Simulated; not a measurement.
# How the conductance of TaC/ZnO/TaC changes with thickness, part 3 of 7

How fast does the current through TaC/ZnO/TaC fall with each added layer? Both electrodes are TaC rock salt(111); the barrier is ZnO wurtzite(0001) (whole bilayers). In the first transport cell, after relaxation, the nearest pair of electrode and barrier is C–O at 1.50 Å, along the normal, at the lower face and C–Zn at 2.05 Å, along the normal, at the upper one. All share a net of side 3.29 Å, which strains the lower electrode by +3.9 % and the barrier by +0.0 %, against typed lattice constants near PBE's. The first steps treat the bulk electrodes alone.

PBE DFT, plane waves, PAW files (the session's first sound run).

So far. Step 3 (Relaxation): The largest force component on a free atom ends at 0.013 eV/Å. The work functions of the outer faces are 4.67 and 4.64 eV.

## 4. The open system: T(E)

This step: PBE DFT, plane waves, PAW files; ballistic transmission by layer matching between semi-infinite leads.

System of this step: TaC/ZnO/TaC. The cell holds 38 atoms: 16 C, 14 Ta, 4 O and 4 Zn. Cell: a = 3.290 Å, b = 3.290 Å, c = 61.035 Å, α = 90.0°, β = 90.0°, γ = 120.0°. Regions: left electrode, 15 atoms (8 C and 7 Ta); barrier, 8 atoms (4 O and 4 Zn); right electrode, 15 atoms (8 C and 7 Ta). Vacuum lies along c.

The relaxed core is set between ideal electrode layers (this cell holds 8 atomic planes between the electrodes; where that differs from the relaxed slab, whole periods were copied in or cut out without a new relaxation), which the solver continues as semi-infinite leads. A wide energy window on a coarse mesh (12×12) shows where the Fermi level lies against the barrier's bands; the projected density of states shows how far the metals' states reach in.

File input.yaml:

```yaml
crystal:
  lattice:
    - [3.29, 0.0, 0.0]
    - [-1.645, 2.8492235785, 0.0]
    - [0.0, 0.0, 61.0348761878]
  atoms:
    - { symbol: C, position: [0.66666667, 0.33333333, 0.1146885263] }
    - { symbol: Ta, position: [0.0, 0.0, 0.1352823978] }
    - { symbol: C, position: [0.33333333, 0.66666667, 0.1558762694] }
    - { symbol: Ta, position: [0.66666667, 0.33333333, 0.176470141] }
    - { symbol: C, position: [0.0, 0.0, 0.1970640126] }
    - { symbol: Ta, position: [0.33333333, 0.66666667, 0.2176578842] }
    - { symbol: C, position: [0.66666667, 0.33333333, 0.2382517558] }
    - { symbol: Ta, position: [0.0, 0.0, 0.2588456274] }
    - { symbol: C, position: [0.33333333, 0.66666667, 0.279439499] }
    - { symbol: Ta, position: [0.66666667, 0.33333333, 0.3000333705] }
    - { symbol: C, position: [0.0, 0.0, 0.3206272421] }
    - { symbol: Ta, position: [0.33333333, 0.66666667, 0.3412211137] }
    - { symbol: C, position: [0.66666667, 0.33333333, 0.3618149853] }
    - { symbol: Ta, position: [0.0, 0.0, 0.3824088569] }
    - { symbol: C, position: [0.33333333, 0.66666667, 0.4015164861] }
    - { symbol: O, position: [0.33333333, 0.66666667, 0.4261726376] }
    - { symbol: Zn, position: [0.66666667, 0.33333333, 0.4374293969] }
    - { symbol: O, position: [0.66666667, 0.33333333, 0.4695317392] }
    - { symbol: Zn, position: [0.33333333, 0.66666667, 0.4811988049] }
    - { symbol: O, position: [0.33333333, 0.66666667, 0.5133228838] }
    - { symbol: Zn, position: [0.66666667, 0.33333333, 0.5247510284] }
    - { symbol: O, position: [0.66666667, 0.33333333, 0.5569248357] }
    - { symbol: Zn, position: [0.33333333, 0.66666667, 0.568989239] }
    - { symbol: C, position: [0.33333333, 0.66666667, 0.6026292998] }
    - { symbol: Ta, position: [0.66666667, 0.33333333, 0.6175911431] }
    - { symbol: C, position: [0.0, 0.0, 0.6381850147] }
    - { symbol: Ta, position: [0.33333333, 0.66666667, 0.6587788863] }
    - { symbol: C, position: [0.66666667, 0.33333333, 0.6793727579] }
    - { symbol: Ta, position: [0.0, 0.0, 0.6999666295] }
    - { symbol: C, position: [0.33333333, 0.66666667, 0.720560501] }
    - { symbol: Ta, position: [0.66666667, 0.33333333, 0.7411543726] }
    - { symbol: C, position: [0.0, 0.0, 0.7617482442] }
    - { symbol: Ta, position: [0.33333333, 0.66666667, 0.7823421158] }
    - { symbol: C, position: [0.66666667, 0.33333333, 0.8029359874] }
    - { symbol: Ta, position: [0.0, 0.0, 0.823529859] }
    - { symbol: C, position: [0.33333333, 0.66666667, 0.8441237306] }
    - { symbol: Ta, position: [0.66666667, 0.33333333, 0.8647176022] }
    - { symbol: C, position: [0.0, 0.0, 0.8853114737] }
kpoints:
  mp_grid: { grid: [12, 12, 1] }
scf:
  occupations: { method: fermi_dirac, width: 0.1 }
  max_iter: 150
hamiltonian:
  xc: pbe
output:
  transmission:
    kmesh: [12, 12]
    e_range: [-2.5, 2.5]
    de: 0.1
    leads: [[6, 8], [30, 32]]
  dos: { projected: true, e_range: [-6, 5], de: 0.05 }
  write_potential: true
  write_density: true
  volumetric_format: npy
  elf: true
```

Started as:

```console
$ dft run input.yaml --threads 4 --pin off --max-ram 12288MiB --backend cpu --events-out ev --progress --plain --runs-dir out
```

Numbers of over 12 decimals in the logs are rounded to 6 here.

Log:

```text
[...]
Crystal: 38 atoms, lattice volume = 572.138 Å³
Basis set: ecut = 420 eV, 11387 PW (Γ)
Bands: 197, of which v1, the nominal top of the filled ones, is band 159 counted from 1 (158 counted from 0)
Symmetry: 6 space group operations
[...]
k-points: 19 of 144 (time reversal used)
[...]
SCF iter   1: F=—  HF=-158618.095552 eV  |F-HF|=—  |Δ(HF+E_count)|=         —  Δρ=7.75e-3  dr2=3.47e1  ethr=1.77e-3  ⟨swp⟩=7.5  Hψ=17861  notcnv=0  defer=48
[...]
SCF iter   9: F=-158617.867389 eV  HF=-158617.867389 eV  |F-HF|=1.54e-8  |Δ(HF+E_count)|=   6.67e-8  Δρ=2.35e-6  dr2=6.24e-8  ethr=3.14e-11  ⟨swp⟩=17.7  Hψ=15745  notcnv=0
SCF 1 converged in 9 iterations: F = -158617.867389 eV  dr2 = 6.24e-8
[...]
transmission: 109 of 1083 steps passed
transmission: 219 of 1083 steps passed
[...]
transmission: 1083 of 1083 steps passed
WARN: The output density's exchange-correlation potential varies sharply where the density is thin. Do not read a vacuum level from v_tot or v_xc, or from such a field of the output density. On a cell that repeats whose density bears no net charge and no dipole along the vacuum's axis use v_es (v_loc + v_h of the components); under efield.dipole_correction with no amplitude use v_es + v_field, which holds any externa [...]
SCF converged after 9 iterations
Free energy (F): -158617.867389 eV
[...]
Internal energy: -158617.497691 eV  (E = F + TS)
E sigma→0 (E₀):  -158617.682540 eV
Entropy (-TS):   -0.369697 eV (-9.729 meV/atom)
Fermi energy:    10.771772 eV
[...]
--- Band table (eV; the first three rows and the last of 19) ---
  k-point 0: bands = [... 155 lower, 10.2190, 10.3881, 10.3881, 10.5264, 10.7439, 10.7439, 10.7794, 10.7794, ... 34 higher]
  k-point 1: bands = [... 155 lower, 10.1668, 10.3108, 10.3680, 10.6060, 10.6688, 10.8547, 10.9205, 11.0278, ... 34 higher]
  k-point 2: bands = [... 155 lower, 9.9838, 10.2755, 10.3611, 10.3681, 10.4699, 10.8211, 10.9782, 11.0595, ... 34 higher]
  k-point 18: bands = [... 155 lower, 11.1808, 11.2414, 11.2455, 11.2471, 11.2488, 11.2570, 11.6166, 11.7912, ... 34 higher]
--- Transmission ---
  basis      : 85 plane waves across, 57 finite elements along
  points     : 19, standing for a mesh of 12 x 12
  energies   : 51 from -2.500000 to 2.500000 eV about the Fermi level, 0.100000 eV apart; the leads are filled to 0.000000 eV, and channels, transmission and decay are at 0.000000 eV
  crystal 0  : Ta1C1, at the sites [6, 8], period 2.5139 Å, over 17.60 Å; its Hamiltonian steps by up to 97.4 meV: too much for a lead, lay more layers or, if its atoms are ordered, name the step of that order
    offset         : up to 0.0000 Å between an atom of the period and one for which it stands
    channels       : 1.416667e0 a spin
    conductance    : none, the energies end too early or step too widely for 300 K: set another output.transmission.e_range or a lower de, or, where they end at an eighth of basis.ecutwfc, a higher one
    slowest decay  : 0.1674 /Å at (0.3333, 0.3333)
[...]
channels       : 1.416667e0 a spin
[...]
slowest decay  : 0.1722 /Å at (0.3333, 0.3333)
  junction   : crystal 0 to crystal 1, 15.70 to 45.14 Å
    transmission   : 2.075070e-2 a spin
[...]
```

The job ended after 4.1 min (4 threads of Arm Neoverse V1, shared host; peak memory 3.8 GiB).

Reading the cycles: dr2 is the Hartree energy of the density residual (eV), the measure of convergence; HF is the Harris–Foulkes estimate of the energy, which meets the free energy F at convergence.

This step gave:

```yaml
free_energy: -158617.8674 eV
fermi_energy: 10.77 eV
level_to_which_the_leads_are_filled: 0 eV from the Fermi level
transmission_at_the_fermi_level_a_spin_zone_mean: 0.02075
channels_of_the_lower_lead: 1.417
channels_of_the_upper_lead: 1.417
potential_step_in_the_lower_lead: 97.4 meV
potential_step_in_the_upper_lead: 27.5 meV
```

One spin. Transmission, zone mean against energy, zero at the Fermi level:

```
energy (eV)  transmission, zone mean
      -2.50                   0.0827
      -2.30                   0.0183
      -2.20                   0.0411
      -2.00                  0.00712
      -1.80                   0.0141
      -1.70                   0.0396
      -1.60                  0.00596
      -1.50                  0.00474
      -1.30                  0.00276
      -1.10                  0.00255
      -0.90                  0.00345
      -0.80                  0.00412
      -0.60                  0.00127
      -0.40                   9.6e-4
      -0.30                  0.00175
      -0.10                  0.00824
       0.00                   0.0208
       0.10                   0.0313
       0.30                   0.0217
       0.40                   0.0221
       0.60                   0.0262
       0.80                   0.0278
       0.90                   0.0296
       1.10                   0.0479
       1.30                   0.0488
       1.50                   0.0591
       1.60                   0.0745
       1.80                    0.119
       2.00                    0.105
       2.20                    0.107
       2.30                    0.126
       2.50                    0.155
```

One spin. The open channels, zone mean by energy, zero at the Fermi level:

```
energy (eV)  lower lead  upper lead
      -2.50        0.75        0.75
      -2.40       0.667       0.708
      -2.20       0.458       0.458
      -2.10       0.375       0.375
      -2.00       0.375       0.333
      -1.80       0.562       0.562
      -1.70       0.562       0.562
      -1.60       0.604       0.604
      -1.40       0.819       0.819
      -1.30       0.861       0.861
      -1.10        1.01        1.01
      -1.00        1.01        1.01
      -0.90        1.01        1.01
      -0.70        1.18        1.18
      -0.60        1.26        1.26
      -0.50        1.24        1.24
      -0.30        1.24        1.33
      -0.20        1.24        1.24
      -0.10        1.33        1.33
       0.00        1.42        1.42
       0.10        1.42        1.42
       0.20        1.38        1.38
       0.30        1.54        1.46
       0.50        1.54        1.54
       0.60        1.75        1.67
       0.70        1.72        1.72
       0.90        1.85        1.85
       1.00        1.89        1.89
       1.10        1.97        1.97
       1.30        1.85        1.76
       1.40        1.89        1.89
       1.60        2.10        2.01
       1.70        2.10        2.10
       1.80        2.26        2.26
       2.00        2.62        2.53
       2.10        2.53        2.53
       2.20        2.49        2.49
       2.40        2.58        2.62
       2.50        2.49        2.45
```

Transmission over k1 and k2. At 0.0000 eV from the Fermi level; zeros and values more than six decades under the largest are shown at that floor.

log10 of the mean of each cell; the least values stand at a floor. Values, 12 rows by 12 columns:
```
-5.0 -4.5 -4.2 -4.4 -4.4 -4.2 -4.5 -5.0 -6.1 -5.3 -5.3 -6.1
-4.6 -4.2 -3.9 -4.0 -4.4 -4.0 -3.9 -4.2 -4.6 -5.3 -6.1 -5.3
-5.0 -4.4 -4.0 -4.0 -3.8 -3.8 -4.0 -4.0 -4.4 -5.0 -5.3 -5.3
-4.6 -4.4 -4.4 -3.8 -2.8 -2.9 -2.8 -3.8 -4.4 -4.4 -4.6 -6.1
-5.0 -4.2 -4.0 -3.8 -2.9 -0.4 -0.4 -2.9 -3.8 -4.0 -4.2 -5.0
-5.3 -4.5 -3.9 -4.0 -2.8 -0.4 -0.1 -0.4 -2.8 -4.0 -3.9 -4.5
-5.0 -5.0 -4.2 -4.0 -3.8 -2.9 -0.4 -0.4 -2.9 -3.8 -4.0 -4.2
-4.6 -6.1 -4.6 -4.4 -4.4 -3.8 -2.8 -2.9 -2.8 -3.8 -4.4 -4.4
-5.0 -5.3 -5.3 -5.0 -4.4 -4.0 -4.0 -3.8 -3.8 -4.0 -4.0 -4.4
-4.6 -5.3 -6.1 -5.3 -4.6 -4.2 -3.9 -4.0 -4.4 -4.0 -3.9 -4.2
-5.0 -6.1 -5.3 -5.3 -6.1 -5.0 -4.5 -4.2 -4.4 -4.4 -4.2 -4.5
-5.3 -5.0 -4.6 -5.0 -4.6 -5.0 -5.3 -5.0 -4.6 -5.0 -4.6 -5.0
```
Columns: k1 (b1) from -0.5 to 0.417; rows upwards: k2 (b2) from -0.5 to 0.417.

Open channels of the lower lead over k1 and k2. At 0.0000 eV from the Fermi level.

Ten even steps from '0' (0.00) to '9' (3.00):
```
333663333333
333666333303
666633666633
366363636633
336339933633
333669996633
333633993363
333663636366
633666633666
330333366633
333333336633
333633333633
```
Columns: k1 (b1) from -0.5 to 0.417; rows upwards: k2 (b2) from -0.5 to 0.417.

Projected DOS an atom over height of the atomic layer and energy from the Fermi level. Layers: C Ta C Ta C Ta C Ta C Ta C Ta C Ta C O Zn O Zn O Zn O Zn C Ta C Ta C Ta C Ta C Ta C Ta C Ta C; projections on atoms miss part of the total, and the computed bands can run out at the top of the range; a column is the mean of 3 neighbouring layers, the last of those left over.

Ten even steps from '_' (0.00 states/eV) to '@' (2.84 states/eV), each cell a mean:
```
..--::--..______--::::::::
..--::--..______--::--::::
..::..::..______::..--....
..::..::..______....::....
..::......______..........
..........______..........
....__..________..__......
::......__________....__::
::..__..::__________..__--
::..__..--____....______==
..____________==::______::
..____________::________..
________..__::::________..
::__..____..----..______::
______..__::--....________
..........::::::..........
--::::::::::....::::::--::
::------::::....==----==..
..==++++::::::..==++++==__
..----::..----..::------__
__........::####........__
__........::@@%%........__
```
Columns: height of the atomic layer (Å) from 8.26 to 53.4 (not evenly spaced); rows upwards: energy from the Fermi level (eV) from -6 to 2.9.

Valence density in the ca plane at fractional y = 0.333, with atoms of C and Ta and Zn and O within 0.2 Å of it. It is the smooth field of the valence electrons, not physical close to the nuclei.

Ten steps, logarithmic in the rise over the least value, from '0' (0 e/Å³) to '9' (26 e/Å³), each cell a mean:
```
11221000001221012221000011343211111122221111
24553100013664224542000013565421001123332100
25664100014996236763100013656520001234432100
24664100014885235653100013566521001234432100
13442100012442113432000012455311111123321111
01111000011110001111000011222111111112211111
00011100011100000011100111111112222211112222
00011100011100000011100112111122222211112222
00111100011100000111000011111111112111111221
```
Columns run along c (16.0 Å, from fractional 0.45 to 0.72 of the cell), rows up along a (3.3 Å). Atoms in or near the plane, at fractional coordinates: O at (0.47, 0.67), Zn at (0.52, 0.67), O at (0.56, 0.67), Ta at (0.62, 0.67), C at (0.68, 0.67).

ELF in the ca plane at fractional y = 0.333, with atoms of C and Ta and Zn and O within 0.2 Å of it. It is the smooth field of the valence electrons, not physical close to the nuclei.

Ten even steps from '0' (0.00) to '9' (0.79), each cell a mean:
```
52101111111478741113433553354213699852134424
95100110011699984001138787223236987985223248
97200110001795795000158338312248941796222168
96100110001797994001148568312237964896222258
73101111111599962112326785233224899973234336
31112332111245421124653322464212477631135642
11113564210011111136887424785332234222236874
12113675310001112136898535885333123223336875
11112443110122211125775213675222256422236752
```
Columns run along c (16.0 Å, from fractional 0.48 to 0.74 of the cell), rows up along a (3.3 Å). Atoms in or near the plane, at fractional coordinates: Zn at (0.52, 0.67), O at (0.56, 0.67), Ta at (0.62, 0.67), C at (0.68, 0.67), Ta at (0.74, 0.67).

Electrostatic potential energy in the ca plane at fractional y = 0.333, with atoms of C and Ta and Zn and O within 0.2 Å of it. With pseudopotentials it is smooth inside the atoms' cores, unlike the true potential.

Values in eV, 5 rows by 16 columns, each cell a mean:
```
 -7 -23   6   9   1   0   9  13  10 -12   3  -1  10  13  -4  -4
-21 -40   2  12 -17 -21  12  14   6 -30  -8 -32   3  12 -19 -20
 -7 -24   6   8   1  -1   9  13  10 -13   3  -3  10  13  -5  -5
  8   6   8  -1   4   6  -1  10  12  10  12  11   6  13  12  12
  9   7   8  -1   4   5  -2  10  12  10  12  11   7  13  12  12
```
Columns run along c (16.0 Å, from fractional 0.28 to 0.54 of the cell; values clipped at the 3rd and 97th percentile), rows up along a (3.3 Å). Atoms in or near the plane, at fractional coordinates: Ta at (0.30, 0.67), C at (0.36, 0.67), Zn at (0.44, 0.67), O at (0.47, 0.67), Zn at (0.52, 0.67).

At the Fermi level the transmission is 0.021, as a zone mean for one spin on this coarse mesh. At the Fermi level the layers of this cell's barrier hold from 0.0027 to 0.040 states an eV and atom. In the worse lead the potential repeats within 97 meV, which the program flags as too much for a lead, so G carries that doubt.

[end of part 3 of 7]

[Logs are printed without paths, hosts, clocks, repeated set-up lines and the standing remarks that a program may print on its own settings, such as how far it seeks lower states.]

[Hosts, paths, dates, database ids (printed as entryN), source tags and the programs' standing remarks are cut or masked in the printed files.]
